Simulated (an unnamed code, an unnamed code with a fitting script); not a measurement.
**Mesh, cutoff and frequencies in RPA: CdS (Greenockite)**

How far must mesh and response cutoff go for RPA on CdS (Greenockite)?

Method: EXX+RPA on LDA, plane waves, norm-conserving pseudopotentials, in the unnamed code.

The database entry behind the starting cell differs from later determinations by our own check (about 0.35 % long), so it need not match the best structure at ambient conditions.

In doubt: RPA on norm-conserving files with a d shell is listed as unsure, so the values of those runs are not to be relied on.

## Step 1: Set-up

It takes space group P6_3mc (No. 186, hexagonal). Conventional cell: a = 4.150 Å, b = 4.150 Å, c = 6.737 Å, α = 90.00°, β = 90.00°, γ = 120.00°. Nearest to Cd lie 4 S at 2.53 to 2.54 Å. S has 4 Cd at 2.53 to 2.54 Å nearest. Farther neighbours and most contacts between anions are not listed.

As a file:

```cif
data_structure
_symmetry_space_group_name_H-M 'P6_3mc'
_symmetry_Int_Tables_number 186
_cell_length_a 4.1500
_cell_length_b 4.1500
_cell_length_c 6.7370
_cell_angle_alpha 90.000
_cell_angle_beta 90.000
_cell_angle_gamma 120.000
_cell_volume 100.48
loop_
_atom_site_label
_atom_site_type_symbol
_atom_site_symmetry_multiplicity
_atom_site_Wyckoff_symbol
_atom_site_fract_x
_atom_site_fract_y
_atom_site_fract_z
_atom_site_occupancy
Cd1 Cd 2 b 0.33333 0.66667 0.00000 1
S1 S 2 b 0.33333 0.66667 0.37500 1
```

The cell and positions come from the Crystallography Open Database and are kept as given unless a step says otherwise. The program's search for lower electronic states was switched off, so nothing shows that the state found is the lowest.

## Step 2: Base settings, 3×3×2 mesh, cutoffs to 160 eV, 461 empty bands

The RPA correlation energy is summed at several response cutoffs, since it converges slowly from above.

input.yaml reads:

```yaml
crystal:
  lattice:
    - [4.15, 0.0, 0.0]
    - [-2.075, 3.59400543, 0.0]
    - [0.0, 0.0, 6.737]
  atoms:
    - { symbol: Cd, position: [0.33333333, 0.66666667, 0.0] }
    - { symbol: Cd, position: [0.66666667, 0.33333333, 0.5] }
    - { symbol: S, position: [0.33333333, 0.66666667, 0.375] }
    - { symbol: S, position: [0.66666667, 0.33333333, 0.875] }
kpoints:
  mp_grid: { grid: [3, 3, 2] }
hamiltonian:
  xc: lda
  pseudopotentials: { kind: nc, xc_functional: pbe }
scf:
  occupations: { method: fixed }
  lower_state_search: "off"
  convergence: { dr2_threshold: 1.0e-09 }
output:
  rpa_energy:
    ecut_chi_ladder: [96, 112, 128, 144, 160]
    long_wavelength: optical_limit
    n_empty_bands: 461
basis:
  ecutwfc: 1071.0
  xc_grid: 3
```

The run is started by

```
dft run input.yaml --threads 4 --pin off --max-ram 18432MiB --backend cpu --events-out ev --progress --plain --runs-dir out
```

The program printed:

```text
Engine: dft, aarch64-unknown-linux-gnu
Pseudopotentials: kind: nc
Pseudopotential: Cd, nc, valence charge 20, recommended cutoff 1071 eV (normal), Cd.nc.paw
Pseudopotential: S, nc, valence charge 6, recommended cutoff 770 eV (normal), S.nc.paw (PseudoDojo's, or run here from an input of PseudoDojo's: the run reads no file of this project's for it)
Functional definition: SPW92
  exchange = slater_x
  correlation = pw_c
Crystal: 4 atoms, lattice volume = 100.483 Å³
Basis set: ecut = 1071 eV, 7979 PW (Γ), exchange–correlation on 135×135×216 points (27 copies of the dense FFT grid, shifted against one another)
Bands: 32, of which v1, the nominal top of the filled ones, is band 26 counted from 1 (25 counted from 0)
Symmetry: 12 space group operations
Space group: P63mc (ITA 186), of the structure as read, at distance tolerance 4.6e-5 Å
k-points: 6 of 18
Non-local potential: Cd, projectors of the file, l = 0: 2, l = 1: 2, l = 2: 2, l = 3: 1
Non-local potential: S, projectors of the file, l = 0: 2, l = 1: 2, l = 2: 2
Initial density: superposition of atomic densities (chi_scale 0.1, normalization cell, long waves kept (reshape's long-wave potential 0.00 eV rms))
Initial wavefunctions: pseudopotential atomic-orbital guess
Functional: x = slater, c = lda
SCF iter   1: F=—  HF=-10120.445608 eV  |F-HF|=—  |Δ(HF+E_count)|=         —  Δρ=2.40e-2  dr2=3.73e-1  ethr=3.10e-3  ⟨swp⟩=6.8  Hψ=778  notcnv=0  defer=23
preconditioner: auto → Resta (q_TF=auto, 2.445 Å⁻¹)  ε∞=4.7  [insulator: Δε(μ)=1.011 eV  Ē_g=11.621 eV  n_scr=22 (ndim 8)  ℏωp=22.2 eV  f_vac=0.075  ε∞_Penn≈4.7]
SCF iter   2: F=—  HF=-10120.370287 eV  |F-HF|=—  |Δ(HF+E_count)|=   7.53e-2  Δρ=1.25e-2  dr2=1.13e-1  ethr=7.17e-4  ⟨swp⟩=1.3  Hψ=242  notcnv=0  defer=23
SCF iter   3: F=—  HF=-10120.343974 eV  |F-HF|=—  |Δ(HF+E_count)|=   2.63e-2  Δρ=2.12e-3  dr2=5.29e-3  ethr=2.18e-4  ⟨swp⟩=2.3  Hψ=224  notcnv=0  defer=23
SCF iter   4: F=—  HF=-10120.343514 eV  |F-HF|=—  |Δ(HF+E_count)|=   4.60e-4  Δρ=8.17e-4  dr2=5.72e-4  ethr=1.02e-5  ⟨swp⟩=3.7  Hψ=393  notcnv=0  defer=23
SCF iter   5: F=—  HF=-10120.343701 eV  |F-HF|=—  |Δ(HF+E_count)|=   1.87e-4  Δρ=4.06e-4  dr2=1.13e-4  ethr=1.10e-6  ⟨swp⟩=2.5  Hψ=323  notcnv=0  defer=23
SCF iter   6: F=—  HF=-10120.343675 eV  |F-HF|=—  |Δ(HF+E_count)|=   2.60e-5  Δρ=1.17e-4  dr2=6.70e-6  ethr=2.18e-7  ⟨swp⟩=3.3  Hψ=325  notcnv=0  defer=22
SCF iter   7: F=—  HF=-10120.343677 eV  |F-HF|=—  |Δ(HF+E_count)|=   1.66e-6  Δρ=5.00e-5  dr2=1.34e-6  ethr=1.29e-8  ⟨swp⟩=3.5  Hψ=406  notcnv=0  defer=21
SCF iter   8: F=—  HF=-10120.343676 eV  |F-HF|=—  |Δ(HF+E_count)|=   3.30e-7  Δρ=8.91e-6  dr2=5.30e-8  ethr=2.58e-9  ⟨swp⟩=2.8  Hψ=384  notcnv=0  defer=21
SCF iter   9: F=—  HF=-10120.343676 eV  |F-HF|=—  |Δ(HF+E_count)|=   2.75e-9  Δρ=1.04e-6  dr2=1.37e-9  ethr=1.02e-10  ⟨swp⟩=2.8  Hψ=392  notcnv=0  defer=21
SCF iter  10: F=-10120.343676 eV  HF=-10120.343676 eV  |F-HF|=1.82e-12  |Δ(HF+E_count)|=  2.78e-10  Δρ=2.91e-7  dr2=6.06e-11  ethr=1.92e-12  ⟨swp⟩=12.8  Hψ=1024  notcnv=0
SCF 1 converged in 10 iterations: F = -10120.343676 eV  dr2 = 6.06e-11
NSCF: frozen V_eff on 6 k-points
EXX+RPA screening: q 1/6 (q-point 3)
EXX+RPA screening: q 2/6 (q-point 4)
EXX+RPA screening: q 3/6 (q-point 5)
EXX+RPA screening: q 4/6 (q-point 6)
EXX+RPA screening: q 5/6 (q-point 2)
EXX+RPA screening: q 6/6 (q-point 1)
NSCF: frozen V_eff on 1 k-points
NSCF: frozen V_eff on 1 k-points
SCF converged after 10 iterations
Free energy (F): -10120.343676 eV
Harris-Foulkes:  -10120.343676 eV  (|F-HF|=1.82e-12)
Internal energy: -10120.343676 eV  (E = F + TS)
E sigma→0 (E₀):  -10120.343676 eV
Fermi energy:    6.643639 eV
--- Per-component energies (eV) ---
  E_band       = -1028.451842
  E_kinetic    = 3454.669359
  E_local      = -10672.086915  (includes V_loc(G=0)·N_el)
  E_nonlocal   = 411.492059
  E_hartree    = 3542.254146
  E_xc         = -1474.280102
  E_vxc        = -1307.034306  (∫ρ·V_xc dr)
  E_ewald      = -5382.392223
  E_smearing   = -0.000000  (= −TS)
  E_closure    = -0.000000  (closes the sum)
  Σ components = -10120.343676   (vs F -10120.343676, Δ=0.00e0)
--- Band table (eV; the first three rows and the last of 6) ---
  k-point 0: bands = [... 22 lower, 5.8567, 6.5870, 6.6436, 6.6436, 7.4954, 9.1084, 12.8335, 12.8335, ... 2 higher]
  k-point 1: bands = [... 22 lower, 6.2349, 6.2349, 6.2349, 6.2349, 9.1890, 9.1890, 12.5474, 12.5474, ... 2 higher]
  k-point 2: bands = [... 22 lower, 4.0246, 4.9775, 5.7754, 6.0733, 9.7996, 10.3483, 11.7464, 12.5869, ... 2 higher]
  k-point 5: bands = [... 22 lower, 4.1571, 4.1571, 5.4923, 5.4923, 10.7572, 10.7572, 12.4632, 12.4632, ... 2 higher]
--- EXX+RPA: 3×3×2 mesh (6 irreducible q, 52/108 k–q pairs), 487 bands' worth read of 492 solved (the sum completed by the states above those read; Γ's head and wings end at those read), 26 occupied, 13 to 15 frequency nodes, the response taken to reach 896.6 eV, pair-density box ratio 4, q→0 included in E_x (Coulomb truncated on the Wigner–Seitz cell) and E_c (k·p head, wings) ---
  smallest occupied→empty transition 8.518e-1 eV, smallest direct gap 8.518e-1 eV
  indirect gap at most 8.518e-1 eV, over 6 k-points of the mesh
  q→0 term of E_c: -0.353 eV. Its linear part alone, which the term's logarithm partly gives back, by the exact frequency integral: -0.704 eV, with the singular values of its first-order overlaps capped at one, above which no states can give them; of that, -0.083 eV (11.7 %) stands at the cap, where the true value lies between nought and that figure. Uncapped it would be -0.832 eV. The k-point off which, with its ima [...]
  bands read: the sum over 487 bands ends inside a degenerate multiplet in 3 slots, whose members it reads at an even weight; the widest, k=1: bands 485 to 488 (counted from 1) at 3/4 each
  E_x                     =      -888.979375 eV
  E_xc[n_v+n_c], E_xc[n_v] =     -1474.280100, -936.411901 eV (parent functional, the pass's orbitals; any nonlocal part keeps n_c)
  E_c ladder  E_cut^χ (eV)   ⟨N_G⟩      E_cut^sphere (eV)      E_c (eV)
                   96.00      214.5             95.97        -49.688129
                  112.00      272.6            112.60        -53.502590
                  128.00      330.7            128.08        -56.509552
                  144.00      391.5            143.32        -59.092436
                  160.00      459.8            159.55        -61.512027
  E_c(E_cut→∞)            =       -71.198844 ± 0.925080 eV  (E_cut^-3/2 fit over 5 rungs)
  S(q), 5 of 5 wave vectors   |q| (1/Å)       S_0(q)   S_0 (bands read)   S_RPA(q)   (top rung; structure_factors; the frequency nodes sum S_0 to within 4.8e-7)
    ( 0.0000,  0.0000,  0.5000)    0.46632     0.040794           0.040658   0.019996
    ( 0.0000,  0.3333,  0.0000)    0.58275     0.059790           0.059574   0.030703
    ( 0.0000,  0.3333,  0.5000)    0.74636     0.091122           0.090754   0.049444
    ( 0.3333,  0.3333,  0.0000)    1.00935     0.145499           0.144770   0.085720
    ( 0.3333,  0.3333,  0.5000)    1.11186     0.167584           0.166668   0.101933
  core–valence xc dropped  : E_EXX =     -9535.042951 eV   E_EXX+RPA =     -9606.241795 eV
  core–valence xc semilocal: E_EXX =    -10072.911150 eV   E_EXX+RPA =    -10144.109994 eV
```

It took 3.3 min on 4 threads of Arm Neoverse V1, shared host; peak memory 4.9 GiB.

Numbers from this step:

```yaml
exact_exchange_energy: -888.9794 eV
rpa_correlation_energy: -71.1988 eV
```

Extrapolated from these cutoffs, the correlation energy is -17.80 eV per atom (fit error 0.23); such a limit moves with the range of cutoffs.

RPA ladder, by row:

```tsv
response cutoff (eV)	mean plane waves	sphere-equivalent cutoff (eV)	correlation energy (eV)
96	214.5	95.97	-49.69
112	272.6	112.6	-53.5
128	330.7	128.1	-56.51
144	391.5	143.3	-59.09
160	459.8	159.5	-61.51
```

## Step 3: Base settings, 3×3×2 mesh, cutoffs to 160 eV, 484 empty bands, volume +5 %

The cell differs from the one that the last finished run ended in (a 4.150 → 4.218 Å, b 4.150 → 4.218 Å, c 6.737 → 6.847 Å).

input.yaml, as its differences from that of step 2:

```diff
@@ -2,5 +2,5 @@
   lattice:
-    - [4.15, 0.0, 0.0]
-    - [-2.075, 3.59400543, 0.0]
-    - [0.0, 0.0, 6.737]
+    - [4.2180448808, 0.0, 0.0]
+    - [-2.1090224404, 3.6529340254, 0.0]
+    - [0.0, 0.0, 6.8474622559]
   atoms:
@@ -23,3 +23,3 @@
     long_wavelength: optical_limit
-    n_empty_bands: 461
+    n_empty_bands: 484
 basis:
```

The program printed:

```text
[...]
Crystal: 4 atoms, lattice volume = 105.507 Å³
Basis set: ecut = 1071 eV, 8389 PW (Γ), exchange–correlation on 144×144×225 points (27 copies of the dense FFT grid, shifted against one another)
Bands: 32, of which v1, the nominal top of the filled ones, is band 26 counted from 1 (25 counted from 0)
Symmetry: 12 space group operations
[...]
k-points: 6 of 18
[...]
( 0.0000,  0.3333,  0.0000)    0.57335     0.058889           0.058681   0.030226
    ( 0.0000,  0.3333,  0.5000)    0.73432     0.089750           0.089397   0.048676
    ( 0.3333,  0.3333,  0.0000)    0.99306     0.143373           0.142674   0.084388
    ( 0.3333,  0.3333,  0.5000)    1.09392     0.165122           0.164245   0.100342
  core–valence xc dropped  : E_EXX =     -9535.162617 eV   E_EXX+RPA =     -9606.204192 eV
  core–valence xc semilocal: E_EXX =    -10072.983804 eV   E_EXX+RPA =    -10144.025378 eV
[key lines of the parts left out:]
SCF converged after 10 iterations
Free energy (F): -10120.225982 eV
Fermi energy:    5.975681 eV
```

Run time: 3.9 min. Hardware: 4 threads; peak memory 5.5 GiB; 15 min of CPU time.

Numbers from this step:

```yaml
exact_exchange_energy: -887.9284 eV
rpa_correlation_energy: -71.0416 eV
```

Extrapolated from these cutoffs, the correlation energy is -17.76 eV per atom (fit error 0.23); such a limit moves with the range of cutoffs.

RPA ladder, by row:

```tsv
response cutoff (eV)	mean plane waves	sphere-equivalent cutoff (eV)	correlation energy (eV)
96	222.8	95.28	-49.36
112	281.3	111.3	-53.08
128	347.7	128.2	-56.39
144	417.5	144.8	-59.18
160	484.6	159.9	-61.41
```

## Step 4: Response cutoff, 3×3×2 mesh, cutoffs to 90 eV, 194 empty bands

input.yaml, the sections that differ from step 3:

```yaml
crystal:
  lattice:
    - [4.15, 0.0, 0.0]
    - [-2.075, 3.59400543, 0.0]
    - [0.0, 0.0, 6.737]
  atoms:
    - { symbol: Cd, position: [0.33333333, 0.66666667, 0.0] }
    - { symbol: Cd, position: [0.66666667, 0.33333333, 0.5] }
    - { symbol: S, position: [0.33333333, 0.66666667, 0.375] }
    - { symbol: S, position: [0.66666667, 0.33333333, 0.875] }
output:
  rpa_energy:
    ecut_chi_ladder: [54, 63, 72, 81, 90]
    long_wavelength: optical_limit
    n_empty_bands: 194
# kpoints, hamiltonian, scf, basis: as in step 3
```

The program printed:

```text
[...]
Crystal: 4 atoms, lattice volume = 100.483 Å³
Basis set: ecut = 1071 eV, 7979 PW (Γ), exchange–correlation on 135×135×216 points (27 copies of the dense FFT grid, shifted against one another)
Bands: 32, of which v1, the nominal top of the filled ones, is band 26 counted from 1 (25 counted from 0)
Symmetry: 12 space group operations
[...]
k-points: 6 of 18
[...]
( 0.0000,  0.3333,  0.0000)    0.58275     0.059790           0.059002   0.030743
    ( 0.0000,  0.3333,  0.5000)    0.74636     0.091122           0.089752   0.049504
    ( 0.3333,  0.3333,  0.0000)    1.00935     0.145499           0.142697   0.085827
    ( 0.3333,  0.3333,  0.5000)    1.11186     0.167584           0.164003   0.102077
  core–valence xc dropped  : E_EXX =     -9535.042951 eV   E_EXX+RPA =     -9592.939251 eV
  core–valence xc semilocal: E_EXX =    -10072.911150 eV   E_EXX+RPA =    -10130.807450 eV
[key lines of the parts left out:]
SCF converged after 10 iterations
Free energy (F): -10120.343676 eV
Fermi energy:    6.643639 eV
```

Elapsed: 62 s, on 4 threads; peak memory 2 GiB; 4 min of CPU time.

This step gave:

* exact exchange energy: -888.9794 eV
* RPA correlation energy: -57.8963 eV

Extrapolated from these cutoffs, the correlation energy is -14.47 eV per atom (fit error 0.27); such a limit moves with the range of cutoffs.

## Step 5: Response cutoff, 3×3×2 mesh, cutoffs to 90 eV, 204 empty bands, volume +5 %

input.yaml, as its differences from that of step 4:

```diff
@@ -2,5 +2,5 @@
   lattice:
-    - [4.15, 0.0, 0.0]
-    - [-2.075, 3.59400543, 0.0]
-    - [0.0, 0.0, 6.737]
+    - [4.2180448808, 0.0, 0.0]
+    - [-2.1090224404, 3.6529340254, 0.0]
+    - [0.0, 0.0, 6.8474622559]
   atoms:
@@ -23,3 +23,3 @@
     long_wavelength: optical_limit
-    n_empty_bands: 194
+    n_empty_bands: 204
 basis:
```

The program printed:

```text
[...]
Crystal: 4 atoms, lattice volume = 105.507 Å³
Basis set: ecut = 1071 eV, 8389 PW (Γ), exchange–correlation on 144×144×225 points (27 copies of the dense FFT grid, shifted against one another)
Bands: 32, of which v1, the nominal top of the filled ones, is band 26 counted from 1 (25 counted from 0)
Symmetry: 12 space group operations
[...]
k-points: 6 of 18
[...]
( 0.0000,  0.3333,  0.0000)    0.57335     0.058889           0.058134   0.030267
    ( 0.0000,  0.3333,  0.5000)    0.73432     0.089750           0.088441   0.048739
    ( 0.3333,  0.3333,  0.0000)    0.99306     0.143373           0.140703   0.084502
    ( 0.3333,  0.3333,  0.5000)    1.09392     0.165122           0.161718   0.100492
  core–valence xc dropped  : E_EXX =     -9535.162617 eV   E_EXX+RPA =     -9592.909494 eV
  core–valence xc semilocal: E_EXX =    -10072.983804 eV   E_EXX+RPA =    -10130.730680 eV
[key lines of the parts left out:]
SCF converged after 10 iterations
Free energy (F): -10120.225982 eV
Fermi energy:    5.975681 eV
```

The job ended after 67 s (4 threads; peak memory 2.2 GiB).

This step gave:

```
exact exchange energy  : -887.9284 eV
RPA correlation energy : -57.7469 eV
```

Extrapolated from these cutoffs, the correlation energy is -14.44 eV per atom (fit error 0.28); such a limit moves with the range of cutoffs.

## Step 6: Response cutoff, 3×3×2 mesh, cutoffs to 240 eV, 848 empty bands

input.yaml, the sections that differ from step 5:

```yaml
crystal:
  lattice:
    - [4.15, 0.0, 0.0]
    - [-2.075, 3.59400543, 0.0]
    - [0.0, 0.0, 6.737]
  atoms:
    - { symbol: Cd, position: [0.33333333, 0.66666667, 0.0] }
    - { symbol: Cd, position: [0.66666667, 0.33333333, 0.5] }
    - { symbol: S, position: [0.33333333, 0.66666667, 0.375] }
    - { symbol: S, position: [0.66666667, 0.33333333, 0.875] }
output:
  rpa_energy:
    ecut_chi_ladder: [144, 168, 192, 216, 240]
    long_wavelength: optical_limit
    n_empty_bands: 848
# kpoints, hamiltonian, scf, basis: as in step 5
```

The program printed:

```text
[...]
Crystal: 4 atoms, lattice volume = 100.483 Å³
Basis set: ecut = 1071 eV, 7979 PW (Γ), exchange–correlation on 135×135×216 points (27 copies of the dense FFT grid, shifted against one another)
Bands: 32, of which v1, the nominal top of the filled ones, is band 26 counted from 1 (25 counted from 0)
Symmetry: 12 space group operations
[...]
k-points: 6 of 18
[...]
( 0.0000,  0.3333,  0.0000)    0.58275     0.059790           0.059690   0.030688
    ( 0.0000,  0.3333,  0.5000)    0.74636     0.091122           0.090955   0.049421
    ( 0.3333,  0.3333,  0.0000)    1.00935     0.145499           0.145183   0.085681
    ( 0.3333,  0.3333,  0.5000)    1.11186     0.167584           0.167193   0.101882
  core–valence xc dropped  : E_EXX =     -9535.042951 eV   E_EXX+RPA =     -9614.126736 eV
  core–valence xc semilocal: E_EXX =    -10072.911150 eV   E_EXX+RPA =    -10151.994935 eV
[key lines of the parts left out:]
SCF converged after 10 iterations
Free energy (F): -10120.343676 eV
Fermi energy:    6.643639 eV
```

The job ended after 12 min (4 threads; peak memory 11 GiB; 48 min of CPU time).

This step gave:

| Quantity | Value |
| --- | --- |
| exact exchange energy | -888.9794 eV |
| RPA correlation energy | -79.0838 eV |

Extrapolated from these cutoffs, the correlation energy is -19.77 eV per atom (fit error 0.21); such a limit moves with the range of cutoffs.

## Step 7: Response cutoff, 3×3×2 mesh, cutoffs to 240 eV, 890 empty bands, volume +5 %

input.yaml, as its differences from that of step 6:

```diff
@@ -2,5 +2,5 @@
   lattice:
-    - [4.15, 0.0, 0.0]
-    - [-2.075, 3.59400543, 0.0]
-    - [0.0, 0.0, 6.737]
+    - [4.2180448808, 0.0, 0.0]
+    - [-2.1090224404, 3.6529340254, 0.0]
+    - [0.0, 0.0, 6.8474622559]
   atoms:
@@ -23,3 +23,3 @@
     long_wavelength: optical_limit
-    n_empty_bands: 848
+    n_empty_bands: 890
 basis:
```

The program printed:

```text
[...]
Crystal: 4 atoms, lattice volume = 105.507 Å³
Basis set: ecut = 1071 eV, 8389 PW (Γ), exchange–correlation on 144×144×225 points (27 copies of the dense FFT grid, shifted against one another)
Bands: 32, of which v1, the nominal top of the filled ones, is band 26 counted from 1 (25 counted from 0)
Symmetry: 12 space group operations
[...]
k-points: 6 of 18
[...]
( 0.0000,  0.3333,  0.0000)    0.57335     0.058889           0.058793   0.030213
    ( 0.0000,  0.3333,  0.5000)    0.73432     0.089750           0.089589   0.048653
    ( 0.3333,  0.3333,  0.0000)    0.99306     0.143373           0.143068   0.084348
    ( 0.3333,  0.3333,  0.5000)    1.09392     0.165122           0.164744   0.100293
  core–valence xc dropped  : E_EXX =     -9535.162617 eV   E_EXX+RPA =     -9614.198439 eV
  core–valence xc semilocal: E_EXX =    -10072.983804 eV   E_EXX+RPA =    -10152.019626 eV
[key lines of the parts left out:]
SCF converged after 10 iterations
Free energy (F): -10120.225982 eV
Fermi energy:    5.975681 eV
```

Wall time 14 min (4 threads); peak memory 13 GiB; 55 min of CPU time.

This step gave:

| Quantity | Value |
| --- | --- |
| exact exchange energy | -887.9284 eV |
| RPA correlation energy | -79.0358 eV |

Extrapolated from these cutoffs, the correlation energy is -19.76 eV per atom (fit error 0.20); such a limit moves with the range of cutoffs.

[end of part 1 of 3]

[Paths, hosts, dates, memory and timing lines, banners, echoed tables and standing remarks are left out of the program output.]

[Logs are printed without paths, hosts, clocks, repeated set-up lines and the standing remarks that a program may print on its own settings, such as how far it seeks lower states.]

[Runs of the session that timed out or met a known fault of the program may be left out.]

[Hosts, paths, dates, database ids (printed as entryN), source tags and the programs' standing remarks are cut or masked in the printed files.]
